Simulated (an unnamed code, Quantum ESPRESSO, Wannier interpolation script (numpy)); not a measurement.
## Spin Hall response of 1 ML Ni on Ta(110), 1 substrate layers

Wanted: a Wannier model of 1 ML Ni on Ta(110), 1 substrate layers with spin–orbit coupling and its spin Hall conductivity.

Method: PBE, plane waves, spinors with spin–orbit coupling; Wannier interpolation on the unnamed code's states.

Report form: the programs' logs are mostly left out.

## (1) Set-up

The cell holds 2 atoms: 1 Ta and 1 Ni. Cell: a = 2.860 Å, b = 2.860 Å, c = 16.098 Å, α = 90.0°, β = 90.0°, γ = 109.5°. pseudomorphic film on a typed substrate lattice, hard-sphere layer spacings, unrelaxed, 14 A of vacuum. Vacuum lies along c.

 

## (2) SCF on spinors

Anomalous and spin Hall currents need spin–orbit coupling here, so the states are spinors from the start. The run fixes the density and the energy scale for the windows of the Wannier step. With the coupling on, the direction of the moments lowers the symmetry and decides which components may be finite. A path through the zone is solved too, as a test for the model.

Starting order: parallel moments, majority spin along (0.00, 0.00, 1.00).

input.yaml

```yaml
crystal:
  lattice:
    - [1.65128, -2.335263, 0.0]
    - [1.65128, 2.335263, 0.0]
    - [0.0, 0.0, 16.0982]
  atoms:
    - { symbol: Ta, position: [0.0, 0.0, 0.434831] }
    - { symbol: Ni, position: [0.5, 0.5, 0.565169], spin: 1.0, spin_axis: [0.0, 0.0, 1.0] }
kpoints:
  mp_grid: { grid: [8, 8, 1] }
  band_path:
    path:
      - [0.0, 0.0, 0.0]
      - [0.5, -0.5, 0.0]
      - [0.6250000459, -0.3749999541, 0.0]
      - [0.3749999541, 0.3749999541, 0.0]
      - [0.0, 0.0, 0.0]
      - [0.5, 0.0, 0.0]
    npoints: 15
scf:
  occupations: { method: fermi_dirac, width: 0.05 }
  n_extra_bands: 23
  max_iter: 120
hamiltonian:
  xc: pbe
  pseudopotentials: { kind: nc_fr }
magnetization:
  noncollinear: true
  spin_orbit: true
basis:
  ecutwfc: 1070.0
output:
  write_bands: true
  eigenvalues: true
checkpoint:
  write: ck
```

Run with:

```sh
dft run input.yaml --threads 2 --pin off --max-ram 6144MiB --backend cpu --events-out ev --progress --plain --runs-dir out
```

The job ended after 7.2 min (2 threads of Arm Neoverse V1, shared host; peak memory 2.1 GiB; 14 min of CPU time).

Numbers from this step:

| Quantity | Value |
| --- | --- |
| Fermi energy | 1.162 eV |
| magnetization | 0 μB |

Spin moment about the atom, smooth weight 0.5 Å wide by atom:

| atom | x (μB) | y (μB) | z (μB) | size |
| --- | --- | --- | --- | --- |
| Ta1 | 0.0000 | 0.0000 | 0.0001 | 0.0001 |
| Ni2 | 0.0000 | 0.0000 | 0.0000 | 0.0000 |

The moments are lost.

The cutoff lies under the one recommended for these potentials, to save time; total energies need not be converged at it.

## (3) Wannier functions

The dense sums are done on a tight-binding model made from this coarse mesh. The frozen window covers the Fermi energy, where the model has to be best; the outer window reaches high to give the trial orbitals states to project on.

Trial orbitals: Ta 6s, Ta 6p, Ta 5d, Ni 4s, Ni 4p and Ni 3d (36 spinor functions). The windows are counted from the Fermi energy of the run before: outer to 38.0 eV above it, frozen to 3.0 eV.

input.yaml, the sections that differ from step 2:

```yaml
kpoints:
  mp_grid: { grid: [8, 8, 1] }
checkpoint:
  read: ck
  post_process_only: true
output:
  wannier:
    kmesh: [5, 5, 1]
    projections:
      - { species: Ta, l: s, shell: 6 }
      - { species: Ta, l: p, shell: 6 }
      - { species: Ta, l: d, shell: 5 }
      - { species: Ni, l: s, shell: 4 }
      - { species: Ni, l: p, shell: 4 }
      - { species: Ni, l: d, shell: 3 }
    seedname: w
    disentanglement: { window: [-5.55, 39.16], frozen_window: [-5.55, 4.16] }
# crystal, scf, hamiltonian, magnetization, basis: as in step 2
```

Run time: 12 min. Hardware: 2 threads; peak memory 2.9 GiB; 24 min of CPU time.

The run warns that some states missed the solver's threshold; the test on the path below shows whether that reached the model.

The run wrote the overlaps, projections and energies for the next step.

## (4) Sums over the zone

The spin Berry curvature peaks sharply where spin–orbit coupling splits states near the Fermi energy, so the sum is repeated on finer meshes, and a temperature smooths the occupation step.

A script picks the subspace from the projections, lowers the spread by a short descent, and takes spin and orbital operators from the orthonormalised projections. Pairs of states closer than 0.02 eV are damped in the spin and orbital sums (the key broadening serves the optics alone). Meshes are rounded to multiples of the Wannier mesh, and the results are averaged over the point group, which imposes its zeros and equalities. The tops of the windows are set anew from the energies on the Wannier mesh. The cell holds 16.1 Å along the normal, vacuum included. Logs give S/cm of that cell; tables and results give the sheet's conductance, and components with a current or field along the normal have no meaning. The axis is that of the majority spin, which the programs print as a positive magnetization.

berry.in

```
seed = w
model = projections
fermi_energy = 1.16233
temperature = 300
threads = 2
electrons = 15
meshes = 60 60 1  130 130 1  195 195 1
reduce_mesh = true
outer_window = -5.55 38.83
frozen_window = -5.55 4.16
subspace_iterations = 15
spread_steps = 150
start = atomic
broadening = 0.1
plane = -0.5 -0.5 -0.0  1 0 0  0 1 0
plane_points = 61
node_window = 0.2
node_mesh = 14
bands_file = bands.tsv
path = 0 0 0  0.5 -0.5 0  0.62500005 -0.37499995 0  0.37499995 0.37499995 0  0 0 0  0.5 0 0
check_window = 1.5
```

Run with:

```sh
python berry.py berry.in
```

Run time: 40 s. Hardware: 2 threads; peak memory 0.55 GiB.

The model follows the run's bands within 1.5 eV of the Fermi energy to 10 meV r.m.s. and 62 meV at worst, inside the 50 and 400 meV that were set as limits.

Wannier model against the run's bands. Electronic bands along the path, in eV, zero at the Fermi level of the self-consistent run; # counts the bands kept:

| point | #11 | #12 | #13 | #14 | #15 | #16 | #17 | #18 |
| --- | --- | --- | --- | --- | --- | --- | --- | --- |
| Γ | -0.90 | -0.90 | -0.65 | -0.65 | -0.62 | -0.62 | -0.12 | -0.12 |
| 0.47 of the way | -1.03 | -1.01 | -0.93 | -0.86 | 0.29 | 0.34 | 0.80 | 0.83 |
| Y | -0.49 | -0.49 | -0.22 | -0.22 | 1.61 | 1.61 | 2.10 | 2.10 |
| 0.47 of the way | -0.53 | -0.50 | -0.12 | -0.07 | 1.19 | 1.32 | 2.00 | 2.01 |
| C0 | -0.54 | -0.53 | 0.14 | 0.22 | 0.41 | 0.52 | 1.50 | 1.53 |
| 0.53 of the way | -0.74 | -0.69 | -0.28 | -0.25 | 0.01 | 0.03 | 1.23 | 1.24 |
| Σ0 | -0.54 | -0.53 | 0.14 | 0.22 | 0.41 | 0.52 | 1.50 | 1.53 |
| 0.47 of the way | -1.16 | -1.11 | -0.59 | -0.54 | -0.23 | -0.16 | 0.35 | 0.44 |
| Γ | -0.90 | -0.90 | -0.65 | -0.65 | -0.62 | -0.62 | -0.12 | -0.12 |
| 0.47 of the way | -1.02 | -0.91 | -0.75 | -0.69 | -0.28 | -0.24 | 0.26 | 0.32 |
| S | -0.70 | -0.70 | -0.26 | -0.26 | -0.02 | -0.02 | 1.25 | 1.25 |

The same for DFT:

| point | #11 | #12 | #13 | #14 | #15 | #16 | #17 | #18 |
| --- | --- | --- | --- | --- | --- | --- | --- | --- |
| Γ | -0.90 | -0.90 | -0.65 | -0.65 | -0.62 | -0.62 | -0.12 | -0.12 |
| Y | -0.49 | -0.49 | -0.21 | -0.21 | 1.60 | 1.60 | 2.09 | 2.09 |
| C0 | -0.54 | -0.53 | 0.14 | 0.22 | 0.41 | 0.53 | 1.48 | 1.51 |
| Σ0 | -0.54 | -0.53 | 0.14 | 0.22 | 0.41 | 0.53 | 1.48 | 1.51 |
| Γ | -0.90 | -0.90 | -0.65 | -0.65 | -0.62 | -0.62 | -0.12 | -0.12 |
| S | -0.70 | -0.70 | -0.26 | -0.26 | 0.00 | 0.00 | 1.23 | 1.23 |

On the meshes from coarse to fine the spin Hall component z:xy at 300 K reads -0.035, -0.061 and -0.038 (hbar/e) e²/h. The value is small, and the last step changes it by about 0.02.

T = 300 K, mesh [195, 195, 1]. Spin Hall conductivity, z:xy against shift of the Fermi energy, zero at the neutral filling:

| shift of the Fermi energy (eV) | spin Hall conductivity, z:xy ((hbar/e) e²/h) |
| --- | --- |
| -1.50 | -1.59 |
| -1.40 | -0.62 |
| -1.35 | 0.029 |
| -1.25 | -0.642 |
| -1.20 | -0.753 |
| -1.10 | 0.361 |
| -1.00 | -0.097 |
| -0.95 | 0.069 |
| -0.85 | 0.95 |
| -0.75 | 0.737 |
| -0.70 | 0.721 |
| -0.60 | 0.942 |
| -0.55 | 1.10 |
| -0.45 | 1.25 |
| -0.35 | 1.14 |
| -0.30 | 1.25 |
| -0.20 | 0.73 |
| -0.10 | 0.1 |
| -0.05 | 0.093 |
| 0.00 | -0.038 |
| 0.05 | -0.253 |
| 0.10 | -0.526 |
| 0.20 | -1.16 |
| 0.30 | -1.58 |
| 0.35 | -1.54 |
| 0.45 | -1.00 |
| 0.55 | -0.49 |
| 0.60 | -0.428 |
| 0.70 | -1.15 |
| 0.75 | -1.61 |
| 0.85 | -1.54 |
| 0.95 | -1.77 |
| 1.00 | -1.89 |
| 1.10 | -2.18 |
| 1.20 | -2.35 |
| 1.25 | -2.23 |
| 1.35 | -1.54 |
| 1.40 | -1.22 |
| 1.50 | -1.10 |

The orbital current is built from atom-centred L of all projected shells; its size, and at times its sign, hang on that choice and on the model.

T = 300 K, mesh [195, 195, 1]. The orbital Hall conductivity, z:xy by shift of the Fermi energy, zero at the neutral filling:

| shift of the Fermi energy (eV) | orbital Hall conductivity, z:xy ((hbar/e) e²/h) |
| --- | --- |
| -1.50 | 3.51 |
| -1.35 | 4.55 |
| -1.20 | 3.90 |
| -1.05 | 3.04 |
| -0.95 | 4.83 |
| -0.80 | 6.25 |
| -0.65 | 5.94 |
| -0.50 | 4.34 |
| -0.35 | 1.39 |
| -0.20 | -3.28 |
| -0.05 | 0.18 |
| 0.00 | 1.17 |
| 0.05 | 1.75 |
| 0.20 | 2.35 |
| 0.35 | 3.08 |
| 0.50 | 4.15 |
| 0.65 | 4.51 |
| 0.80 | 5.03 |
| 0.95 | 4.55 |
| 1.05 | 4.37 |
| 1.20 | 4.55 |
| 1.35 | 4.62 |
| 1.50 | 3.68 |

Sign(Ω) log10(1 + |Ω|/Å²), Ω along y of the filled states over k along [1.0, 0.0, 0.0] and k along [0.0, 1.0, 0.0].

Values, 12 rows by 16 columns, each cell a mean:
```
-0.08  0.40  0.72  1.06  0.33 -0.52 -0.88 -0.67  0.13  0.86  1.02  0.46 -0.74 -0.53 -0.60 -0.40
-0.61 -0.28  0.27  0.58  0.52  0.44 -0.37 -0.73 -0.60  0.23  0.87  0.87  0.16 -0.46 -0.31 -0.62
-1.06 -0.68 -0.42  0.10  0.61  0.69  0.42 -0.04 -0.33 -0.25  0.40  0.50  0.48  0.25 -0.25 -0.79
-0.10 -0.51 -0.58 -0.63 -0.12  0.50  0.48  0.64  0.66  0.61  0.64  0.64  0.45  0.78  0.90  0.51
 0.91  0.21 -0.33 -0.60 -0.57 -0.24  0.21  0.37  0.50  0.62  0.68  0.59  0.07  0.30  0.87  0.97
 0.68  0.77  0.55 -0.19 -0.63 -0.51 -0.21  0.06  0.34  0.38  0.66  0.63 -0.24 -0.61 -0.25  0.41
-0.41  0.25  0.61  0.24 -0.63 -0.66 -0.38 -0.34 -0.06  0.21  0.51  0.63  0.19 -0.55 -0.77 -0.68
-0.97 -0.87 -0.30 -0.07 -0.59 -0.68 -0.62 -0.50 -0.37 -0.21  0.24  0.57  0.60  0.33 -0.21 -0.91
-0.51 -0.90 -0.78 -0.45 -0.64 -0.64 -0.61 -0.66 -0.64 -0.48 -0.50  0.12  0.63  0.58  0.51  0.10
 0.79  0.25 -0.25 -0.48 -0.50 -0.40  0.25  0.33  0.04 -0.42 -0.69 -0.61 -0.10  0.42  0.68  1.06
 0.62  0.31  0.46 -0.16 -0.87 -0.87 -0.23  0.60  0.73  0.37 -0.44 -0.52 -0.58 -0.27  0.28  0.61
 0.40  0.60  0.53  0.74 -0.46 -1.02 -0.86 -0.13  0.67  0.88  0.52 -0.33 -1.06 -0.72 -0.40  0.08
```
Columns: k along [1.0, 0.0, 0.0] from -0.5 to 0.5; rows upwards: k along [0.0, 1.0, 0.0] from -0.5 to 0.5.

## (5) Another try

One choice of the model is changed to see whether the results hang on it: a higher frozen window.

berry.in

```
seed = w
model = projections
fermi_energy = 1.16233
temperature = 300
threads = 2
electrons = 15
meshes = 60 60 1  130 130 1
reduce_mesh = true
outer_window = -5.55 38.83
subspace_iterations = 15
spread_steps = 150
start = atomic
broadening = 0.1
frozen_window = -5.55 7.16
bands_file = bands.tsv
path = 0 0 0  0.5 -0.5 0  0.62500005 -0.37499995 0  0.37499995 0.37499995 0  0 0 0  0.5 0 0
check_window = 1.5
```

Run with:

```sh
python berry.py berry.in
```

Elapsed: 22 s, on 2 threads; peak memory 0.55 GiB.

Read from the output:

* gauge-invariant spread: 43.08 Å²
* miss along the path near the Fermi energy, r.m.s.: 0.09041 eV
* miss along the path near the Fermi energy, largest: 0.8544 eV
* total spread: 77.27 Å²

The miss along the path goes from 10 to 90 meV r.m.s. That is beyond the limits, so its sums don't count.

## (6) A changed input

One choice of the model is changed to see whether the results hang on it: another start of the spread descent.

Edit berry.in of step 5 so:

```diff
@@ -9,7 +9,7 @@
 outer_window = -5.55 38.83
+frozen_window = -5.55 4.16
 subspace_iterations = 15
 spread_steps = 150
-start = atomic
 broadening = 0.1
-frozen_window = -5.55 7.16
+start = sp3
 bands_file = bands.tsv
```

Run with:

```sh
python berry.py berry.in
```

Run time: 25 s. Hardware: 2 threads; peak memory 0.55 GiB.

This step gave:

- gauge-invariant spread: 30.47 Å²
- miss along the path near the Fermi energy, r.m.s.: 0.01109 eV
- miss along the path near the Fermi energy, largest: 0.07995 eV
- total spread: 37.89 Å²

On the same mesh the spin Hall value goes from -0.0615 to -0.144 (hbar/e) e²/h, so this choice matters.

## (7) What came out

| Quantity | Value |
| --- | --- |
| state | non-magnetic |
| spin Hall conductivity z:xy (spin:current,field) at 300 K | -0.038 (hbar/e) e²/h |
| orbital Hall conductivity z:xy at 300 K, atom-centred L of all projected shells | 1.17 (hbar/e) e²/h |
| Wannier functions | 36, miss along the path 10 meV r.m.s. near the Fermi energy |

The spin Hall conductivity z:xy is -0.038 (hbar/e) e²/h. The largest component of the tensor is another one, z:yx with 0.401 on the last mesh and 0.393 on the one before. In doubt: the spin Hall value (on the coarsest mesh the averaging over the point group removed a part that isn't small against it). The curvature on the map reaches about 29 Å². Only the intrinsic part is computed; wherever there are carriers, scattering adds side-jump and skew parts of either sign. The typed moments were lost or fell under 0.15 μB, so the values are those of a state taken as non-magnetic. The atoms were not relaxed.

[Logs and program files are shortened in this print: banners, set-up blocks, solver, clock and traceback lines can be left out without a mark of their own.]

[Logs are printed without paths, hosts, clocks, repeated set-up lines and the standing remarks that a program may print on its own settings, such as how far it seeks lower states.]

[Hosts, paths, dates, database ids (printed as entryN), source tags and the programs' standing remarks are cut or masked in the printed files.]

[Where a cell is said to come from a database of computed structures, the database is the Materials Project.]

[Lattice constants of own cells that a recipe calls measured were typed without a cited source.]

[This study's Quantum ESPRESSO runs used version 7.5.]
